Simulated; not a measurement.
## BP (honeycomb bilayer): band edges against the vacuum level

Aim: where the band edges of BP (honeycomb bilayer) lie below the vacuum, level by level.

Method: density functionals and G0W0, plane waves, PAW, Coulomb interaction cut off across the vacuum.

### Step 1. The starting structure

The cell holds 4 atoms: 2 B and 2 P. Its edges and angles: a = 3.192 Å, b = 3.192 Å, c = 30.200 Å, α = 90.0°, β = 90.0°, γ = 120.0°. Regions: layer 1 (BP-hc), 2 atoms (1 B and 1 P); layer 2 (BP-hc), 2 atoms (1 B and 1 P). Vacuum lies along c.

The structure was relaxed with PBEsol-D3(BJ). The runs that relaxed it are not among those shown. The Coulomb interaction is cut off across the vacuum.

### Step 2. PBEsol, 9×9×1 mesh

The cheap functional maps the bands first; the places of the edges decide which points the dearer methods must see.

This step: DFT, PBEsol, plane waves, PAW; PAW set soft_1.

Contents of input.yaml:

```yaml
crystal:
  lattice:
    - [3.1917572762, 0.0, 0.0]
    - [-1.5958786381, 2.7641428839, 0.0]
    - [0.0, 0.0, 30.2]
  atoms:
    - { symbol: B, position: [0.3333333333, 0.6666666667, 0.4431928281] }
    - { symbol: P, position: [0.6666666667, 0.3333333333, 0.4424602875] }
    - { symbol: B, position: [0.0, 0.0, 0.5575397125] }
    - { symbol: P, position: [0.3333333333, 0.6666666667, 0.5565501391] }
  periodic: [true, true, false]
kpoints:
  mp_grid: { grid: [9, 9, 1] }
  band_path:
    path:
      - [0, 0, 0]
      - [0.5, 0, 0]
      - [0.3333333333333, 0.3333333333333, 0]
      - [0, 0, 0]
    npoints: 10
hamiltonian:
  xc: pbesol
  pseudopotentials: { kind: paw, paw: { folder: soft_1 }, xc_functional: pbe }
scf:
  occupations: { method: fermi_dirac, width: 0.02 }
  n_extra_bands: 5
output:
  eigenvalues: true
  write_density: true
  write_potential: true
  elf: true
  volumetric_format: npy
```

Started as:

```bash
dft run input.yaml --threads 4 --pin off --max-ram 17510MiB --backend cpu --events-out ev --progress --plain --runs-dir out
```

Numbers of over 12 decimals in the logs are rounded to 6 here.

What it wrote:

```text
scf.n_extra_bands = 5 over 8 filled bands (N_el = 16.0): the run solves 13 bands
Engine: dft, x86_64-unknown-linux-gnu
Pseudopotentials: kind: paw
Pseudopotential: B, paw, valence charge 3, recommended cutoff 420 eV (normal), soft_1/B.paw
Pseudopotential: P, paw, valence charge 5, recommended cutoff 420 eV (normal), soft_1/P.paw
Functional definition: PBEsol
  exchange = pbesol_x
  correlation = pbesol_c
Crystal: 4 atoms, lattice volume = 266.439 Å³
Basis set: ecut = 420 eV, 5273 PW (Γ)
Bands: 13, of which v1, the nominal top of the filled ones, is band 8 counted from 1 (7 counted from 0)
Symmetry: 6 space group operations
Space group: P3m1 (ITA 156), of the structure as read, at distance tolerance 6.4e-5 Å
k-points: 12 of 81 (time reversal used)
Non-local potential: B, projectors of the file, l = 0: 2, l = 1: 2, l = 2: 1
Non-local potential: P, projectors of the file, l = 0: 2, l = 1: 2, l = 2: 1
PAW form: soft (Blöchl's): semilocal exchange-correlation on the pseudo side does not see the compensation charge
PAW frozen core: B, regenerated for the run's functional, and the local potential with it (the file was generated under x = pbe(κ = 0.804, μ = 0.219515), c = pbe(β = 0.066725))
PAW frozen core: P, regenerated for the run's functional, and the local potential with it (the file was generated under x = pbe(κ = 0.804, μ = 0.219515), c = pbe(β = 0.066725))
PAW one-centre angular grid: B, 110 points (default); XC on 64 Gauss nodes
PAW one-centre angular grid: P, 110 points (default); XC on 64 Gauss nodes
Initial density: superposition of atomic densities (neutral atoms: chi_scale 0, normalization atom)
Initial wavefunctions: pseudopotential atomic-orbital guess
Functional: x = pbesol(κ = 0.804, μ = 0.123457), c = pbesol(β = 0.046)
SCF iter   1: F=—  HF=-1786.891983 eV  |F-HF|=—  |Δ(HF+E_count)|=         —  Δρ=3.91e-2  dr2=4.75e0  ethr=3.10e-3  ⟨swp⟩=14.2  Hψ=1998  notcnv=0
preconditioner: auto → LDOS  [metal: Δε(μ)=0.040 eV  Ē_g=10.780 eV  σ=0.020 eV  W_gap=0.47  n_scr=16 (ndim 8)  ℏωp=9.1 eV  f_vac=0.717  D(μ)=0.97/eV (n_scr^D=6)  β→1.0]
SCF iter   2: F=—  HF=-1786.185896 eV  |F-HF|=—  |Δ(HF+E_count)|=   7.06e-1  Δρ=2.64e-2  dr2=3.14e0  ethr=3.10e-3  ⟨swp⟩=5.6  Hψ=606  notcnv=0  defer=12
SCF iter   3: F=—  HF=-1785.279007 eV  |F-HF|=—  |Δ(HF+E_count)|=   9.07e-1  Δρ=3.75e-3  dr2=5.48e-2  ethr=3.10e-3  ⟨swp⟩=4.8  Hψ=526  notcnv=0  defer=11
SCF iter   4: F=—  HF=-1785.279613 eV  |F-HF|=—  |Δ(HF+E_count)|=   6.06e-4  Δρ=1.42e-3  dr2=3.94e-2  ethr=3.42e-4  ⟨swp⟩=4.0  Hψ=467  notcnv=0  defer=11
SCF iter   5: F=—  HF=-1785.275077 eV  |F-HF|=—  |Δ(HF+E_count)|=   4.54e-3  Δρ=7.33e-4  dr2=1.35e-2  ethr=2.47e-4  ⟨swp⟩=4.5  Hψ=354  notcnv=0  defer=11
SCF iter   6: F=—  HF=-1785.273553 eV  |F-HF|=—  |Δ(HF+E_count)|=   1.52e-3  Δρ=3.15e-4  dr2=1.81e-3  ethr=8.44e-5  ⟨swp⟩=2.8  Hψ=243  notcnv=0  defer=11
SCF iter   7: F=—  HF=-1785.273579 eV  |F-HF|=—  |Δ(HF+E_count)|=   2.60e-5  Δρ=8.72e-5  dr2=4.61e-5  ethr=1.13e-5  ⟨swp⟩=3.2  Hψ=341  notcnv=0  defer=11
SCF iter   8: F=—  HF=-1785.273595 eV  |F-HF|=—  |Δ(HF+E_count)|=   1.59e-5  Δρ=3.74e-5  dr2=7.09e-6  ethr=2.88e-7  ⟨swp⟩=3.5  Hψ=327  notcnv=0  defer=11
SCF iter   9: F=—  HF=-1785.273595 eV  |F-HF|=—  |Δ(HF+E_count)|=   4.01e-7  Δρ=1.77e-5  dr2=3.87e-6  ethr=4.43e-8  ⟨swp⟩=3.2  Hψ=300  notcnv=0  defer=11
SCF iter  10: F=—  HF=-1785.273595 eV  |F-HF|=—  |Δ(HF+E_count)|=   6.08e-7  Δρ=8.59e-6  dr2=7.78e-7  ethr=2.42e-8  ⟨swp⟩=2.7  Hψ=217  notcnv=0  defer=11
SCF iter  11: F=-1785.273595 eV  HF=-1785.273595 eV  |F-HF|=7.18e-8  |Δ(HF+E_count)|=   9.02e-8  Δρ=3.01e-6  dr2=9.32e-8  ethr=6.25e-10  ⟨swp⟩=13.8  Hψ=1270  notcnv=0
SCF 1 converged in 11 iterations: F = -1785.273595 eV  dr2 = 9.32e-8
[...]
NSCF: frozen V_eff on 31 k-points
WARN: The output density's exchange-correlation potential varies sharply where the density is thin. Do not read a vacuum level from v_tot or v_xc, or from such a field of the output density. On a cell that repeats whose density bears no net charge and no dipole along the vacuum's axis use v_es (v_loc + v_h of the components); under efield.dipole_correction with no amplitude use v_es + v_field, which holds any externa [...]
SCF converged after 11 iterations
Free energy (F): -1785.273595 eV
Harris-Foulkes:  -1785.273595 eV  (|F-HF|=7.18e-8)
Internal energy: -1785.273595 eV  (E = F + TS)
E sigma→0 (E₀):  -1785.273595 eV
Fermi energy:    -4.838683 eV
--- Per-component energies (eV) ---
  E_band       = -180.230438
  E_kinetic    = 236.245437
  E_local      = -14620.550985  (includes V_loc(G=0)·N_el)
  E_nonlocal   = 81.906152
  E_hartree    = 7170.274652
  E_xc         = -208.589291
  E_vxc        = -197.688520  (∫ρ·V_xc dr)
  E_paw        = -1236.715488  (= ΣΔE_a)
  E_vpaw       = -20.698325  (= ΣTr[D̂ρ^β])
  E_aug_tail   = 0.000012  (compensation charges beyond the density's cutoff)
  E_ewald      = 6792.034301
  E_core_change = 0.121614  (= ΣΔE_core)
  E_smearing   = -0.000000  (= −TS)
  E_closure    = -0.000000  (closes the sum)
  Σ components = -1785.273595   (vs F -1785.273595, Δ=0.00e0)
--- Band table (eV; the first three rows and the last of 12) ---
  k-point 0: bands = [... 4 lower, -6.9162, -6.9162, -6.7254, -6.7254, -1.3270 (-1.3271°), -0.6377, -0.6377, -0.5363, ... 1 higher]
  k-point 1: bands = [... 4 lower, -7.8361, -7.6258, -7.2760, -7.0740, -1.1655 (-1.1656°), -0.9780 (-0.9780°), -0.7069 (-0.7070°), -0.2765, ... 1 higher]
  k-point 2: bands = [... 4 lower, -9.3696, -7.9816, -7.8251, -7.7661, -1.6921, -1.3593, -0.3851 (-0.3852°), 0.0931, ... 1 higher]
  k-point 11: bands = [... 4 lower, -11.6851, -11.4918, -5.6643, -5.1772, -4.5001, -3.8992, 0.8516, 1.2351, ... 1 higher]
  ° read free of the cell's end (the report's vacuum.weakly_bound_levels)
```

The job ended after 2.1 s (4 threads of Intel Xeon 6975P-C (Granite Rapids), shared host; peak memory 0.51 GiB).

Numbers from this step:

* filled bands: 8
* gap: 0.6771 eV
* valence top at: K
* conduction bottom at: K
* least direct gap: 0.6771 eV
* cell height: 30.2 Å
* thickness between outer atoms: 3.475 Å
* ionisation potential (top face): 5.083 eV
* electron affinity (top face): 4.406 eV

The gap is direct, at (0.333, 0.333, 0.000).

Planar mean of the electrostatic potential energy against height above the sheet's middle:

height above the sheet's middle (Å), planar mean of the electrostatic potential energy (eV) and a bar from the least value:
```
       -8        0.1 ##############################
       -7        0.1 ##############################
       -6        0.1 ##############################
       -5        0.1 ##############################
       -4        0.0 ##############################
       -3       -1.6 ############################
       -2      -20.2 
       -1       -8.0 ##################
        0       -0.8 #############################
        1       -8.5 #################
        2      -20.2 
        3       -1.7 ###########################
        4       -0.2 ##############################
        5       -0.1 ##############################
        6       -0.1 ##############################
        7       -0.1 ##############################
        8       -0.1 ##############################
```

### Step 3. HSE06, 6×6×1 mesh

HSE06 mixes in a quarter of exact exchange at short range. Exchange couples all pairs of k points, which makes a full band path dear, so levels are read on the mesh and at chosen points.

This step: DFT, HSE06, plane waves, PAW; PAW set soft_1.

input.yaml, the sections that differ from step 2:

```yaml
kpoints:
  mp_grid: { grid: [6, 6, 1] }
  band_path:
    path: [[0.0, 0.0, 0.0], [0.5, 0.0, 0.0], [0.3333333333, 0.3333333333, 0.0]]
    npoints: 1
hamiltonian:
  xc: hse06
  pseudopotentials: { kind: paw, paw: { folder: soft_1 } }
scf:
  occupations: { method: fixed }
  n_extra_bands: 5
# crystal, output: as in step 2
```

What it wrote:

```text
[...]
davidson cushion auto → on  (no smearing: the cushion is to keep the highest requested band from converging to the state above it; pin scf.eigensolver.cushion to override)
Crystal: 4 atoms, lattice volume = 266.439 Å³
Basis set: ecut = 420 eV, 5273 PW (Γ)
Bands: 13, of which v1, the nominal top of the filled ones, is band 8 counted from 1 (7 counted from 0)
Symmetry: 6 space group operations
[...]
k-points: 7 of 36 (time reversal used)
[...]
iter 1 solved again at ethr=3.08e-2 eV; its pass at ethr=1.00e-1 eV (dr2=4.92e0 eV) is discarded
[...]
SCF iter   9: F=-1823.282873 eV  HF=-1823.282879 eV  |F-HF|=6.02e-6  |Δ(HF+E_count)|=   9.15e-6  Δρ=3.38e-5  dr2=7.64e-6  ethr=5.40e-7  ⟨swp⟩=3.6  Hψ=248  notcnv=0  defer=1
SCF 1 stopped early in 9 iterations: F = -1823.282873 eV  dr2 = 7.64e-6
[...]
NSCF: frozen V_eff on 3 k-points
[...]
hybrid SCF converged: 2 outer / 13 inner (+9 warm-up), last move |dexx| = 1.09e-6 eV, tail = 5.17e-8 eV
Stability not checked: this state was not tested for a lower state beside it, because the functional holds exact exchange (a hybrid, or Hartree-Fock), whose exchange loop this test does not read (fock_operator; see scf.lower_state_search)
Free energy (F): -1824.435000 eV
Frozen-core exchange: fock
[...]
Internal energy: -1824.435000 eV  (E = F + TS)
E sigma→0 (E₀):  -1824.435000 eV
Fermi energy:    -5.411886 eV
[...]
--- Band table (eV; the first three rows and the last of 7) ---
  k-point 0: bands = [... 4 lower, -7.6794, -7.6794, -7.3820, -7.3820, -1.1476, -0.4489, -0.0470, -0.0470, ... 1 higher]
  k-point 1: bands = [... 4 lower, -9.3318, -8.8621, -8.4257, -8.1146, -0.8401, -0.6173, -0.3426, 0.1049, ... 1 higher]
  k-point 2: bands = [... 4 lower, -9.4843, -9.1629, -9.0276, -7.4113, -1.8873, -1.6614, -1.2183, -0.5755, ... 1 higher]
  k-point 6: bands = [... 4 lower, -12.7821, -12.4852, -5.9179, -5.4119, -4.3449, -3.6575, 1.3777, 1.8172, ... 1 higher]
  the weakly bound empty levels are not read free of the cell's end (exact_exchange)
```

The job ended after 19 s (4 threads; peak memory 1.1 GiB; 69 s of CPU time).

Numbers from this step:

- gap: 1.067 eV
- valence top at: K
- conduction bottom at: K
- least direct gap: 1.067 eV
- cell height: 30.2 Å
- thickness between outer atoms: 3.475 Å
- ionisation potential (top face): 5.259 eV
- electron affinity (top face): 4.192 eV
- exact-exchange fraction: 0.25

The gap stands +0.39 eV against PBEsol.

### Step 4. G0W0@PBEsol, 166 bands, 6×6×1 mesh

Now the one-shot GW correction: screening in the RPA, then the self-energy of the levels asked for. This step takes PAW set soft_1 files.

This step: G0W0 on PBEsol, plane waves, PAW; PAW set soft_1.

Contents of input.yaml:

```yaml
crystal:
  lattice:
    - [3.1917572762, 0.0, 0.0]
    - [-1.5958786381, 2.7641428839, 0.0]
    - [0.0, 0.0, 30.2]
  atoms:
    - { symbol: B, position: [0.3333333333, 0.6666666667, 0.4431928281] }
    - { symbol: P, position: [0.6666666667, 0.3333333333, 0.4424602875] }
    - { symbol: B, position: [0.0, 0.0, 0.5575397125] }
    - { symbol: P, position: [0.3333333333, 0.6666666667, 0.5565501391] }
  periodic: [true, true, false]
kpoints:
  mp_grid: { grid: [6, 6, 1] }
hamiltonian:
  xc: pbesol
  pseudopotentials: { kind: paw, paw: { folder: soft_1 }, xc_functional: pbe }
scf:
  occupations: { method: fixed }
gw:
  n_empty_bands: 158
  ecut_chi: 41
  qp_bands: [v2, c2]
  qp_kpoints: band_edges
  screening: { model: contour_deformation }
```

What it wrote:

```text
[...]
Crystal: 4 atoms, lattice volume = 266.439 Å³
Basis set: ecut = 420 eV, 5273 PW (Γ)
Bands: 12, of which v1, the nominal top of the filled ones, is band 8 counted from 1 (7 counted from 0)
Symmetry: 6 space group operations
[...]
k-points: 7 of 36 (time reversal used)
[...]
5    10     -2.7939    -7.7587    -3.7638   -12.0190  0.6373    -2.2258    -2.2974  root ?
     6     7     -5.6891   -12.8923     0.6920   -12.2611  0.6605    -5.6288    -5.6283  root
     6     8     -5.1279   -13.6559     0.9508   -12.7049  0.6592    -5.1281    -5.1281  root
     6     9     -4.5527    -7.6197    -2.9972   -11.0764  0.6601    -4.0369    -4.0931  root ?
     6    10     -3.8713    -8.4138    -2.9802   -11.8559  0.6618    -3.3542    -3.4094  root ?
[key lines of the parts left out:]
SCF converged after 13 iterations
Free energy (F): -1785.257171 eV
Fermi energy:    -5.127883 eV
```

Wall time 10 s (4 threads); peak memory 1.2 GiB; 38 s of CPU time.

This step gave:

- bands summed: 166
- plane waves in the screening matrix: 169
- G0W0 gap on the mesh: 1.035 eV
- k of the valence top: 0.3333, 0.3333, 0
- k of the conduction bottom: 0.3333, 0.3333, 0
- starting gap on the mesh: 0.5752 eV
- least direct G0W0 gap on the computed points: 1.035 eV

The gap on the mesh goes from 0.58 eV to 1.03 eV, a correction of +0.46 eV. The program marks an edge row as in doubt. Between the two edge states, bare exchange in place of the xc potential would open the gap by 4.41 eV, and correlation takes back 3.95 eV. The start differs from the 0.68 eV found before because the density comes from another mesh.

### Step 5. G0W0@PBEsol, 400 bands, 6×6×1 mesh

Bands and screening cutoff are moved together, since each hides the error of the other.

input.yaml: that of step 4 with these lines changed.

```diff
@@ -18,5 +18,6 @@
   occupations: { method: fixed }
+  convergence: { dr2_threshold: 1.0e-10 }
 gw:
-  n_empty_bands: 158
-  ecut_chi: 41
+  n_empty_bands: 392
+  ecut_chi: 75.0
   qp_bands: [v2, c2]
```

What it wrote:

```text
[...]
Crystal: 4 atoms, lattice volume = 266.439 Å³
Basis set: ecut = 420 eV, 5273 PW (Γ)
Bands: 12, of which v1, the nominal top of the filled ones, is band 8 counted from 1 (7 counted from 0)
Symmetry: 6 space group operations
[...]
k-points: 7 of 36 (time reversal used)
[...]
3     9     -3.8840    -7.5617    -3.4631   -11.2678  0.6584    -3.6328    -3.6410  root
[...]
6     7     -5.6892   -12.8924     0.4688   -12.2612  0.6543    -5.8548    -5.8515  root
     6     8     -5.1278   -13.6559     0.7224   -12.7049  0.6526    -5.3638    -5.3564  root
     6     9     -4.5528    -7.6197    -3.2023   -11.0764  0.6545    -4.2887    -4.2983  root
     6    10     -3.8713    -8.4137    -3.2082   -11.8558  0.6554    -3.6297    -3.6373  root
[key lines of the parts left out:]
SCF converged after 15 iterations
Free energy (F): -1785.257171 eV
Fermi energy:    -5.127817 eV
```

It took 47 s on 4 threads; peak memory 3.2 GiB; 3 min of CPU time.

This step gave:

* bands summed: 400
* plane waves in the screening matrix: 379
* G0W0 gap on the mesh: 1.058 eV
* k of the valence top: 0.3333, 0.3333, 0
* k of the conduction bottom: 0.3333, 0.3333, 0
* starting gap on the mesh: 0.5750 eV
* least direct G0W0 gap on the computed points: 1.058 eV

Against the run with 6×6×1 mesh, 158 empty bands, screening to 41 eV, PAW set soft_1 files, the gap moves by +0.02 eV.

### Step 6. Edges on one scale

Energies in eV below the vacuum level of the top face. Times are wall times on 4 threads of Intel Xeon 6975P-C (Granite Rapids), shared host, good to a factor of about two.

```csv
level,mesh,ionisation potential,electron affinity,difference,time
PBEsol,9×9×1,5.08,4.41,0.68,2.1 s
HSE06,6×6×1,5.26,4.19,1.07,19 s
"G0W0@PBEsol, 166 bands",6×6×1,4.98,3.94,1.03,10 s
"G0W0@PBEsol, 400 bands",6×6×1,5.21,4.15,1.06,47 s
```

### Step 7. What came out

```
PBEsol                                           : IP 5.08 eV, EA 4.41 eV
HSE06                                            : IP 5.26 eV, EA 4.19 eV
G0W0@PBEsol, 400 bands (short of the band limit) : IP 5.21 eV, EA 4.15 eV
estimated G0W0 limit                             : IP 5.37 eV, EA 4.29 eV
known limits                                     : not at the basis limit; coarse mesh for a sheet
```

What this shows: From 166 to 400 bands the ionisation potential grows by +0.23 eV while the gap changes by +0.02 eV. A line in one over the bands estimates limits of 5.37 eV and 4.29 eV. The sheet has a dipole: the vacuum levels of its two faces differ (by 0.19 eV in one of the runs), so the bottom face's values shift. Absolute G0W0 levels, the valence edge above all, usually converge more slowly with bands than the gap, and all values hold for this one mesh. The mesh in the plane is coarse for a sheet; gap and any exciton binding can still move on denser ones. The program marks a band-edge row as in doubt, so the gap is less sure than its digits.

[Paths, hosts, dates, memory and timing lines, banners, echoed tables and standing remarks are left out of the program output.]

[Logs are printed without paths, hosts, clocks, repeated set-up lines and the standing remarks that a program may print on its own settings, such as how far it seeks lower states.]

[Runs of the session that timed out or met a known fault of the program may be left out.]

[Cells called generated may have been cut or substituted from an entry of the Crystallography Open Database or the Materials Project.]

[Hosts, paths, dates, database ids (printed as entryN), source tags and the programs' standing remarks are cut or masked in the printed files.]
